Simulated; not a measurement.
**1T-HfS2 monolayer in a perpendicular field**

Aim: how the 1T-HfS2 monolayer screens a field along its normal, and what the field does to its bands. A positive field points along +c.

Main program and level: unnamed code; plane-wave DFT, PBE-D3(BJ), built-in PAW (set soft_1); PAW set soft_1.

**1. The starting structure**

The cell holds 3 atoms: 2 S and 1 Hf. Its edges and angles: a = 3.640 Å, b = 3.640 Å, c = 37.412 Å, α = 90.0°, β = 90.0°, γ = 120.0°. Vacuum lies along c.

**2. Relaxing the slab**

The starting cell is a guess, so the in-plane lattice and the atoms are relaxed first, with the slab cut off from its images along the normal.

input.yaml reads:

```yaml
crystal:
  lattice:
    - [3.64, 0.0, 0.0]
    - [-1.82, 3.1523324698, 0.0]
    - [0.0, 0.0, 37.4121591923]
  atoms:
    - { symbol: S, position: [0.6666666667, 0.3333333333, 0.4570706521] }
    - { symbol: Hf, position: [0.0, 0.0, 0.5] }
    - { symbol: S, position: [0.3333333333, 0.6666666667, 0.5429293479] }
  periodic: [true, true, false]
kpoints:
  mp_grid: { grid: [12, 12, 1] }
hamiltonian:
  xc: pbe
  dispersion: d3bj
  pseudopotentials: { kind: paw, paw: { folder: soft_1 } }
scf:
  occupations: { method: fermi_dirac, width: 0.05 }
  convergence: { dr2_threshold: 1.0e-09 }
relax:
  f_tol: 0.004
  max_steps: 90
  cell: {}
output:
  write_potential: true
  write_density: true
  volumetric_format: npy
```

Started as:

```sh
> dft run input.yaml --threads 2 --pin off --max-ram 3072MiB --backend cpu --events-out ev --progress --plain --runs-dir out
```

Numbers of over 12 decimals in the logs are rounded to 6 here.

The log of the run:

```text
Warning: relax.cell: scf.convergence.dr2_threshold = 1e-9 eV is looser than the 1.71859545474e-10 eV advised for a relaxation that steers and ends on the stress (1e-10 eV for each atom of the cell: 3, times the square of relax.cell.stress_2d_tol = 0.05 N/m over 13.2 Å (the atoms' height at the walk's start and 5 Å past either face), 3.784e-2 GPa, over a crystal's default 0.05). What an SCF threshold leaves in a stress goes as its square root, and in the free energy as the threshold itself, and one threshold admits the most on a small cell: [figures from the program's tests cut] Set scf.convergence.dr2_threshold to 1.71859545474e-10 eV or tighter. [rest of the remark cut]
Engine: dft, aarch64-unknown-linux-gnu
Pseudopotentials: kind: paw
Pseudopotential: S, paw, valence charge 6, recommended cutoff 420 eV (normal), soft_1/S.paw
Pseudopotential: Hf, paw, valence charge 26, recommended cutoff 420 eV (normal), soft_1/Hf.paw
Functional definition: PBE
  parameter kappa = 0.804
  parameter beta = 0.066725
  exchange = pbe_x(kappa = kappa, mu = beta*pi^2/3)
  correlation = pbe_c(beta = beta)
Crystal: 3 atoms, lattice volume = 429.285 Å³
Basis set: ecut = 420 eV, 8285 PW (Γ), exchange–correlation on 50×50×512 points (8 copies of the dense FFT grid, shifted against one another)
Bands: 23, of which v1, the nominal top of the filled ones, is band 19 counted from 1 (18 counted from 0)
Symmetry: 12 space group operations
Space group: P-3m1 (ITA 164), of the structure as read, at distance tolerance 7.5e-5 Å
k-points: 19 of 144
Non-local potential: S, projectors of the file, l = 0: 2, l = 1: 2, l = 2: 1
Non-local potential: Hf, projectors of the file, l = 0: 3, l = 1: 2, l = 2: 2, l = 3: 3
PAW form: soft (Blöchl's): semilocal exchange-correlation on the pseudo side does not see the compensation charge
PAW one-centre angular grid: S, 110 points (default); XC on 64 Gauss nodes
PAW one-centre angular grid: Hf, 590 points (default); XC on 64 Gauss nodes
Initial density: superposition of atomic densities (neutral atoms: chi_scale 0, normalization atom)
Initial wavefunctions: pseudopotential atomic-orbital guess
Functional: x = pbe(κ = 0.804, μ = 0.219515), c = pbe(β = 0.066725)
SCF iter   1: F=—  HF=-17532.425844 eV  |F-HF|=—  |Δ(HF+E_count)|=         —  Δρ=2.14e-2  dr2=3.77e0  ethr=3.10e-3  ⟨swp⟩=15.6  Hψ=3416  notcnv=0
preconditioner: auto → Resta (q_TF=auto, 1.821 Å⁻¹)  ε∞=1.7  [insulator: Δε(μ)=1.910 eV  Ē_g=11.377 eV  σ=0.050 eV  W_gap=1.00  n_scr=20 (ndim 8)  ℏωp=9.8 eV  f_vac=0.809  D(μ)=0.00/eV (n_scr^D=0)  ε∞_Penn≈1.7  vacuum switching on, ρ_ref=9.4e-3 e/Å³]
SCF iter   2: F=—  HF=-17531.669491 eV  |F-HF|=—  |Δ(HF+E_count)|=   7.56e-1  Δρ=1.10e-2  dr2=1.30e0  ethr=3.10e-3  ⟨swp⟩=4.2  Hψ=1253  notcnv=0
SCF iter   3: F=—  HF=-17531.451488 eV  |F-HF|=—  |Δ(HF+E_count)|=   2.18e-1  Δρ=5.57e-3  dr2=1.57e-1  ethr=3.10e-3  ⟨swp⟩=4.7  Hψ=1064  notcnv=0
SCF iter   4: F=—  HF=-17531.434168 eV  |F-HF|=—  |Δ(HF+E_count)|=   1.73e-2  Δρ=2.21e-3  dr2=1.34e-2  ethr=4.13e-4  ⟨swp⟩=3.4  Hψ=976  notcnv=0
SCF iter   5: F=—  HF=-17531.435868 eV  |F-HF|=—  |Δ(HF+E_count)|=   1.70e-3  Δρ=3.91e-4  dr2=4.37e-4  ethr=3.52e-5  ⟨swp⟩=2.5  Hψ=930  notcnv=0
SCF iter   6: F=—  HF=-17531.436036 eV  |F-HF|=—  |Δ(HF+E_count)|=   1.68e-4  Δρ=5.72e-5  dr2=6.82e-6  ethr=1.15e-6  ⟨swp⟩=3.3  Hψ=1025  notcnv=0
SCF iter   7: F=—  HF=-17531.436092 eV  |F-HF|=—  |Δ(HF+E_count)|=   5.59e-5  Δρ=3.58e-5  dr2=5.30e-6  ethr=1.80e-8  ⟨swp⟩=3.9  Hψ=1252  notcnv=0
SCF iter   8: F=—  HF=-17531.436099 eV  |F-HF|=—  |Δ(HF+E_count)|=   6.77e-6  Δρ=8.87e-6  dr2=2.81e-7  ethr=1.40e-8  ⟨swp⟩=2.3  Hψ=864  notcnv=0
SCF iter   9: F=—  HF=-17531.436179 eV  |F-HF|=—  |Δ(HF+E_count)|=   8.07e-5  Δρ=1.26e-6  dr2=9.89e-9  ethr=7.39e-10  ⟨swp⟩=3.0  Hψ=1072  notcnv=0
SCF iter  10: F=-17531.436179 eV  HF=-17531.436179 eV  |F-HF|=5.42e-10  |Δ(HF+E_count)|=   2.64e-9  Δρ=3.55e-7  dr2=4.92e-10  ethr=2.63e-12  ⟨swp⟩=13.9  Hψ=4280  notcnv=0
SCF 1 converged in 10 iterations: F = -17531.436179 eV  dr2 = 4.92e-10
  greatest PAW one-centre occupation: 0.999 electrons in one spin orbital (limit 2), on the Hf atom at site 1 (counted from 0), in its partial waves of l = 0
relax step   1: F+E_penalty+E_count = -17531.43617942 eV  Δ(F+E_penalty+E_count) = +0.000e0 eV  max|allowed force component| = 1.748e0 eV/Å  Δτ_max = 0.0000 Å  P = -3.970 N/m  Ω = 429.285 Å³  fix = [c, alpha, beta]  reactions: c +0.000 N/m  (10 SCF iters, accepted)
Crystal: 3 atoms, lattice volume = 426.270 Å³
Basis set: ecut = 420 eV, 8201 PW (Γ), exchange–correlation on 50×50×512 points (8 copies of the dense FFT grid, shifted against one another)
Initial density: handed on by an earlier stage of this run
Initial wavefunctions: those handed on with the density
iter 1 solved again at ethr=7.45e-4 eV; its pass at ethr=3.10e-3 eV (dr2=2.83e-1 eV) is discarded
SCF iter   1: F=—  HF=-17531.783249 eV  |F-HF|=—  |Δ(HF+E_count)|=         —  Δρ=4.58e-3  dr2=3.33e-1  ethr=7.45e-4  ⟨swp⟩=2.0  Hψ=3975  notcnv=0
eigensolver tolerance schedule calibrated: the retry pair's looser diagonalisation under-reported the residual by θ = 0.15 (0.24/decade); ethr = c·dr2/N_el runs at the constant in force after the calibration composes with the one it found (an armed cap, an earlier calibration), c = 1.7e-2
preconditioner: auto → Resta (q_TF=auto, 1.824 Å⁻¹)  ε∞=1.7  [insulator: Δε(μ)=1.232 eV  Ē_g=11.741 eV  σ=0.050 eV  W_gap=1.00  n_scr=20 (ndim 8)  ℏωp=9.9 eV  f_vac=0.827  D(μ)=0.00/eV (n_scr^D=0)  ε∞_Penn≈1.7  vacuum switching on, ρ_ref=1.0e-2 e/Å³]
SCF iter   2: F=—  HF=-17531.726390 eV  |F-HF|=—  |Δ(HF+E_count)|=   5.69e-2  Δρ=2.65e-3  dr2=8.11e-2  ethr=1.52e-4  ⟨swp⟩=6.0  Hψ=1463  notcnv=0
SCF iter   3: F=—  HF=-17531.708000 eV  |F-HF|=—  |Δ(HF+E_count)|=   1.84e-2  Δρ=9.59e-4  dr2=3.78e-3  ethr=3.71e-5  ⟨swp⟩=4.4  Hψ=1345  notcnv=0
SCF iter   4: F=—  HF=-17531.707350 eV  |F-HF|=—  |Δ(HF+E_count)|=   6.50e-4  Δρ=2.95e-4  dr2=3.01e-4  ethr=1.73e-6  ⟨swp⟩=3.3  Hψ=1048  notcnv=0
SCF iter   5: F=—  HF=-17531.707310 eV  |F-HF|=—  |Δ(HF+E_count)|=   3.96e-5  Δρ=9.72e-5  dr2=2.87e-5  ethr=1.38e-7  ⟨swp⟩=3.2  Hψ=1055  notcnv=0
SCF iter   6: F=—  HF=-17531.707299 eV  |F-HF|=—  |Δ(HF+E_count)|=   1.12e-5  Δρ=2.47e-5  dr2=2.28e-6  ethr=1.32e-8  ⟨swp⟩=3.2  Hψ=1047  notcnv=0
SCF iter   7: F=—  HF=-17531.707389 eV  |F-HF|=—  |Δ(HF+E_count)|=   9.02e-5  Δρ=4.36e-6  dr2=5.02e-8  ethr=1.04e-9  ⟨swp⟩=3.4  Hψ=1096  notcnv=0
SCF iter   8: F=—  HF=-17531.707389 eV  |F-HF|=—  |Δ(HF+E_count)|=   1.05e-7  Δρ=5.77e-7  dr2=1.06e-9  ethr=2.30e-11  ⟨swp⟩=3.5  Hψ=1044  notcnv=0
SCF iter   9: F=-17531.707389 eV  HF=-17531.707389 eV  |F-HF|=1.09e-11  |Δ(HF+E_count)|=   2.48e-9  Δρ=6.51e-8  dr2=1.13e-11  ethr=1.00e-12  ⟨swp⟩=12.2  Hψ=3797  notcnv=0
SCF 2 converged in 9 iterations: F = -17531.707389 eV  dr2 = 1.13e-11
relax step   2: F+E_penalty+E_count = -17531.70738919 eV  Δ(F+E_penalty+E_count) = -2.712e-1 eV  max|allowed force component| = 4.942e-1 eV/Å  Δτ_max = 0.1950 Å  P = +0.928 N/m  Ω = 426.270 Å³  energy of the carried Pulay correction = +7.475e-5 eV  fix = [c, alpha, beta]  reactions: c +0.000 N/m  (9 SCF iters, accepted)
Crystal: 3 atoms, lattice volume = 426.017 Å³
Basis set: ecut = 420 eV, 8189 PW (Γ), exchange–correlation on 50×50×512 points (8 copies of the dense FFT grid, shifted against one another)
iter 1 solved again at ethr=4.60e-5 eV; its pass at ethr=3.10e-3 eV (dr2=1.75e-2 eV) is discarded
SCF iter   1: F=—  HF=-17531.730938 eV  |F-HF|=—  |Δ(HF+E_count)|=         —  Δρ=1.05e-3  dr2=1.74e-2  ethr=4.60e-5  ⟨swp⟩=2.5  Hψ=3304  notcnv=0
preconditioner: auto → Resta (q_TF=auto, 1.824 Å⁻¹)  ε∞=1.7  [insulator: Δε(μ)=1.263 eV  Ē_g=11.699 eV  σ=0.050 eV  W_gap=1.00  n_scr=20 (ndim 8)  ℏωp=9.9 eV  f_vac=0.822  D(μ)=0.00/eV (n_scr^D=0)  ε∞_Penn≈1.7  vacuum switching on, ρ_ref=9.9e-3 e/Å³]
SCF iter   2: F=—  HF=-17531.728196 eV  |F-HF|=—  |Δ(HF+E_count)|=   2.74e-3  Δρ=6.44e-4  dr2=5.26e-3  ethr=4.59e-5  ⟨swp⟩=3.1  Hψ=809  notcnv=0
SCF iter   3: F=—  HF=-17531.727055 eV  |F-HF|=—  |Δ(HF+E_count)|=   1.14e-3  Δρ=2.34e-4  dr2=2.32e-4  ethr=1.38e-5  ⟨swp⟩=3.1  Hψ=828  notcnv=0
SCF iter   4: F=—  HF=-17531.727017 eV  |F-HF|=—  |Δ(HF+E_count)|=   3.81e-5  Δρ=7.53e-5  dr2=2.16e-5  ethr=6.11e-7  ⟨swp⟩=3.4  Hψ=1007  notcnv=0
SCF iter   5: F=—  HF=-17531.727096 eV  |F-HF|=—  |Δ(HF+E_count)|=   7.94e-5  Δρ=2.94e-5  dr2=2.28e-6  ethr=5.69e-8  ⟨swp⟩=2.8  Hψ=937  notcnv=0
SCF iter   6: F=—  HF=-17531.727182 eV  |F-HF|=—  |Δ(HF+E_count)|=   8.60e-5  Δρ=5.47e-6  dr2=1.24e-7  ethr=6.00e-9  ⟨swp⟩=3.5  Hψ=1134  notcnv=0
SCF iter   7: F=—  HF=-17531.727182 eV  |F-HF|=—  |Δ(HF+E_count)|=   5.70e-8  Δρ=2.00e-6  dr2=1.25e-8  ethr=3.27e-10  ⟨swp⟩=2.8  Hψ=917  notcnv=0
SCF iter   8: F=-17531.727182 eV  HF=-17531.727182 eV  |F-HF|=1.90e-9  |Δ(HF+E_count)|=   3.06e-9  Δρ=4.12e-7  dr2=5.20e-10  ethr=2.63e-12  ⟨swp⟩=10.8  Hψ=4421  notcnv=0
SCF 3 converged in 8 iterations: F = -17531.727182 eV  dr2 = 5.20e-10
relax step   3: F+E_penalty+E_count = -17531.72718227 eV  Δ(F+E_penalty+E_count) = -1.979e-2 eV  max|allowed force component| = 4.329e-2 eV/Å  Δτ_max = 0.0445 Å  P = -0.325 N/m  Ω = 426.017 Å³  energy of the carried Pulay correction = +8.103e-5 eV  fix = [c, alpha, beta]  reactions: c +0.000 N/m  (8 SCF iters, accepted)
[...]
relax step   4: F+E_penalty+E_count = -17531.72770626 eV  Δ(F+E_penalty+E_count) = -5.240e-4 eV  max|allowed force component| = 2.381e-3 eV/Å  Δτ_max = 0.0009 Å  P = -0.080 N/m  Ω = 424.681 Å³  energy of the carried Pulay correction = +1.143e-4 eV  fix = [c, alpha, beta]  reactions: c +0.000 N/m  (7 SCF iters, accepted)
[...]
relax step   5: F+E_penalty+E_count = -17531.72776254 eV  Δ(F+E_penalty+E_count) = -5.628e-5 eV  max|allowed force component| = 9.817e-4 eV/Å  Δτ_max = 0.0009 Å  P = -0.000 N/m  Ω = 424.054 Å³  energy of the carried Pulay correction = +1.300e-4 eV  fix = [c, alpha, beta]  reactions: c -0.000 N/m  (6 SCF iters, accepted)
Initial wavefunctions: pseudopotential atomic-orbital guess (no wavefunctions were taken with the density)
iter 1 solved again at ethr=8.70e-7 eV; its pass at ethr=3.10e-3 eV (dr2=3.31e-4 eV) is discarded
SCF iter   1: F=—  HF=-17531.727449 eV  |F-HF|=—  |Δ(HF+E_count)|=         —  Δρ=6.08e-6  dr2=1.80e-7  ethr=8.70e-7  ⟨swp⟩=5.2  Hψ=5376  notcnv=0
eigensolver tolerance schedule: the retry pair's looser diagonalisation over-reported the residual by 1837.42 of it (diagonalisation noise at 1.07 of the residual, at the tolerance the schedule requests for it); recorded, not acted on — ethr = c·dr2/N_el stays at c = 1.0e-1
SCF iter   2: F=—  HF=-17531.727606 eV  |F-HF|=—  |Δ(HF+E_count)|=   1.57e-4  Δρ=5.07e-6  dr2=2.56e-7  ethr=4.73e-10  ⟨swp⟩=5.5  Hψ=1606  notcnv=0
SCF iter   3: F=—  HF=-17531.727606 eV  |F-HF|=—  |Δ(HF+E_count)|=   5.38e-8  Δρ=2.52e-6  dr2=1.83e-8  ethr=4.73e-10  ⟨swp⟩=3.3  Hψ=774  notcnv=0
SCF iter   4: F=—  HF=-17531.727606 eV  |F-HF|=—  |Δ(HF+E_count)|=   4.51e-9  Δρ=8.36e-7  dr2=2.32e-9  ethr=4.82e-11  ⟨swp⟩=3.3  Hψ=1077  notcnv=0
SCF iter   5: F=—  HF=-17531.727606 eV  |F-HF|=—  |Δ(HF+E_count)|=  3.42e-10  Δρ=4.56e-7  dr2=2.62e-9  ethr=2.63e-12  ⟨swp⟩=18.7  Hψ=4437  notcnv=0
SCF iter   6: F=-17531.727606 eV  HF=-17531.727606 eV  |F-HF|=7.28e-11  |Δ(HF+E_count)|=  3.75e-10  Δρ=1.64e-7  dr2=1.31e-10  ethr=2.63e-12  ⟨swp⟩=9.6  Hψ=3375  notcnv=0
SCF 6 converged in 6 iterations: F = -17531.727606 eV  dr2 = 1.31e-10
relax step   6: F+E_penalty+E_count = -17531.72760568 eV  Δ(F+E_penalty+E_count) = +1.569e-4 eV  max|allowed force component| = 1.110e-3 eV/Å  Δτ_max = 0.0000 Å  P = +0.003 N/m  Ω = 424.054 Å³  fix = [c, alpha, beta]  reactions: c +0.000 N/m  stress off target by 3.14e-3 N/m on what of the cell is left free  SCF on the basis re-selected at this cell (its energy is not comparable with the rows above)  (6 SCF iters)
basis re-selected at this cell: Δ(F+E_penalty+E_count) = +1.569e-4 eV, ΔP = +0.003 N/m vs the last step (what re-selecting the basis moved, of the pressure what is left beyond the Pulay correction that the steps carried, after the strain that the cell walked since its last selection, with what the two solves' SCF thresholds leave and, on support functions, any second-order correction that the steps lacked; it is no m [...]
SCF converged after 6 iterations
Free energy (F): -17531.727606 eV
Harris-Foulkes:  -17531.727606 eV  (|F-HF|=7.28e-11)
Internal energy: -17531.727605 eV  (E = F + TS)
E sigma→0 (E₀):  -17531.727605 eV
Entropy (-TS):   -0.000000 eV (-0.000 meV/atom)
Fermi energy:    -5.755594 eV
--- Per-component energies (eV) ---
  E_band       = -789.698331
  E_kinetic    = 616.013360
  E_local      = -102775.111420  (includes V_loc(G=0)·N_el)
  E_nonlocal   = 130.040922
  E_hartree    = 50868.809049
  E_xc         = -443.807817
  E_vxc        = -419.408415  (∫ρ·V_xc dr)
  E_paw        = -8914.810709  (= ΣΔE_a)
  E_vpaw       = -78.849262  (= ΣTr[D̂ρ^β])
  E_aug_tail   = 0.000082  (compensation charges beyond the density's cutoff)
  E_ewald      = 42987.824212
  E_disp       = -0.685285  (pairwise vdW)
  E_smearing   = -0.000000  (= −TS)
  E_closure    = -0.000000  (closes the sum)
  Σ components = -17531.727606   (vs F -17531.727606, Δ=0.00e0)
--- Forces (eV/Å), atoms counted from 1 ---
  atom   1  S      0.00000000    -0.00000000    -0.00110972
  atom   2  Hf     0.00000000     0.00000000     0.00000000
  atom   3  S      0.00000000     0.00000000     0.00110972
  max |Σ_I F_I| component: 9.25e-18 eV/Å
--- 2D stress c σ (N/m, compression-positive) ---
        0.003144       0.000000      -0.000000
        0.000000       0.003144      -0.000000
       -0.000000      -0.000000       0.000000
  P = ½ c Tr σ = 0.0031 N/m
--- Band table (eV; the first three rows and the last of 19) ---
  k-point 0: bands = [... 15 lower, -8.9550, -7.2640, -6.3356, -6.3356, -4.2790, -4.2790, -3.5758, -1.0292]
  k-point 1: bands = [... 15 lower, -8.9126, -7.0915, -6.8518, -6.5388, -4.2554, -4.0245, -3.4177, -1.1008]
  k-point 2: bands = [... 15 lower, -8.8097, -7.8610, -6.9234, -6.8611, -4.4231, -3.5024, -3.0510, -1.4548]
  k-point 18: bands = [... 15 lower, -9.8012, -8.2390, -8.2390, -8.1576, -3.5142, -2.7231, -2.7231, -0.3974]
  the weakly bound empty levels are not read free of the cell's end (no_gap_told)
--- Relaxed structure (5 steps of the walk, 5 accepted, 1 SCFs on fresh bases) ---
  F+E_penalty+E_count = -17531.72760568 eV   max|allowed force component| = 1.110e-3 eV/Å   (the final SCF, on the basis selected at the relaxed cell)
  cell:  # Å, volume = 424.0537 Å³
    - [3.617751, 0.0, 0]
    - [-1.808876, 3.133065, 0]
    - [0, 0, 37.4121591923]
  atoms:
    - { symbol: S, position: [0.666667, 0.333333, 0.461091] }
    - { symbol: Hf, position: [0, 0, 0.500000] }
    - { symbol: S, position: [0.333333, 0.666667, 0.538909] }
```

It took 37 s on 2 threads of Arm Neoverse V1, shared host; peak memory 0.66 GiB.

The steps of the relaxation:

```csv
step,energy less that of the first step (eV),largest force component (eV/Å),volume (Å³)
1,0.0000,1.7478,429.29
2,-0.2712,0.4942,426.27
3,-0.2910,0.0433,426.02
4,-0.2915,0.0024,424.68
5,-0.2916,0.0010,424.05
6*,-0.2914,0.0011,424.05
```

Relaxation steps marked * repeat the geometry before them on a plane-wave basis chosen anew for their cell, so energy and pressure can jump there.

Forces are held to the 12 operations that the run works with; a distortion that breaks them can't arise in this run.

```csv
cell as run,before,after,change
a (Å),3.640,3.618,-0.6 %
b (Å),3.640,3.618,-0.6 %
```

The atoms that moved most (Å, along periodic axes as changes of fractional coordinates times the final cell, across vacuum about the mean position):

```csv
atom,dx,dy,dz,length
S1,0.000,0.000,0.150,0.150
S3,0.000,0.000,-0.150,0.150
```

The relaxed structure:

```cif
data_structure
_symmetry_space_group_name_H-M 'P 1'
_symmetry_Int_Tables_number 1
_cell_length_a 3.6178
_cell_length_b 3.6178
_cell_length_c 37.4122
_cell_angle_alpha 90.000
_cell_angle_beta 90.000
_cell_angle_gamma 120.000
_cell_volume 424.05
loop_
_atom_site_label
_atom_site_type_symbol
_atom_site_fract_x
_atom_site_fract_y
_atom_site_fract_z
_atom_site_occupancy
S1 S 0.66667 0.33333 0.46109 1
Hf2 Hf 0.00000 0.00000 0.50000 1
S3 S 0.33333 0.66667 0.53891 1
```

The lattice constant a goes from 3.640 to 3.618 Å.

[end of part 1 of 2]

[Logs are printed without paths, hosts, clocks, repeated set-up lines and the standing remarks that a program may print on its own settings, such as how far it seeks lower states.]

[Hosts, paths, dates, database ids (printed as entryN), source tags and the programs' standing remarks are cut or masked in the printed files.]

[Maps of the electrostatic potential energy from the program leave out the sawtooth potential of an applied field or a dipole correction, so their vacuum need not be flat; planar profiles and work functions include it.]
